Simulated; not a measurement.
Records of electronic-structure calculations.

### FeB2PbC2: relaxing a made-up structure

It takes space group P-6m2 (No. 187, hexagonal). The conventional cell has a = 2.875 Å, b = 2.875 Å, c = 9.247 Å, α = 90.00°, β = 90.00°, γ = 120.00°. Pb has 2 B at 2.75 Å and 6 Pb at 2.87 Å nearest. Nearest to Fe lie 2 C at 1.97 Å and 6 B at 2.51 Å. C has 3 B at 1.66 Å and 1 Fe at 1.97 Å nearest. Nearest to B lie 3 C at 1.66 Å and 3 Fe at 2.51 Å and 1 Pb at 2.75 Å. Farther neighbours are not listed.

```
Pb Fe C B
1.0
     2.87473    0.00000    0.00000
    -1.43736    2.48959    0.00000
     0.00000    0.00000    9.24683
Pb Fe C B
1 1 2 2
Direct
  0.66667 0.33333 0.50000
  0.00000 0.00000 0.00000
  0.00000 0.00000 0.21315
  0.00000 0.00000 0.78685
  0.66667 0.33333 0.20293
  0.66667 0.33333 0.79707
```

```yaml
method: DFT, PBE, plane-wave PAW, files of the set soft_1, scalar-relativistic, ferromagnetic start, cell and ions relaxed at zero pressure; PAW set soft_1 (and 1 further level or step)
program: unnamed code
settings_of_one_run: cutoff 420 eV, 10×10×4 k-mesh, Fermi-Dirac occupations, smearing width 0.05 eV, collinear spin, PAW set soft 1, starting moments 0 3 0 0 0 0 μB
cost: 2 runs, 73 s in all on 4 threads of Arm Neoverse V2, shared host (the runs of this entry)
notes: The run is spin-polarised, with a total moment of 2.87 μB a cell (absolute 3.09). Bands cross the Fermi level, so it is a metal or semimetal at this level. Spin-orbit coupling is left out, which can matter for elements this heavy.
space_group_relaxed: P-6m2
conventional_cell: a = 2.875, b = 2.875, c = 9.247 Å; α = 90.0°, β = 90.0°, γ = 120.0°
volume_per_atom: 11.03 Å³ (guess 11.81)
total_moment: 2.87 μB in the cell of 6 atoms
```

FeB2PbC2 relaxes to P-6m2 with a = 2.875, b = 2.875 and c = 9.247 Å. The guessed volume was 7 % too large.

[Logs are printed without paths, hosts, clocks, repeated set-up lines and the standing remarks that a program may print on its own settings, such as how far it seeks lower states.]

[Hosts, paths, dates, database ids (printed as entryN), source tags and the programs' standing remarks are cut or masked in the printed files.]
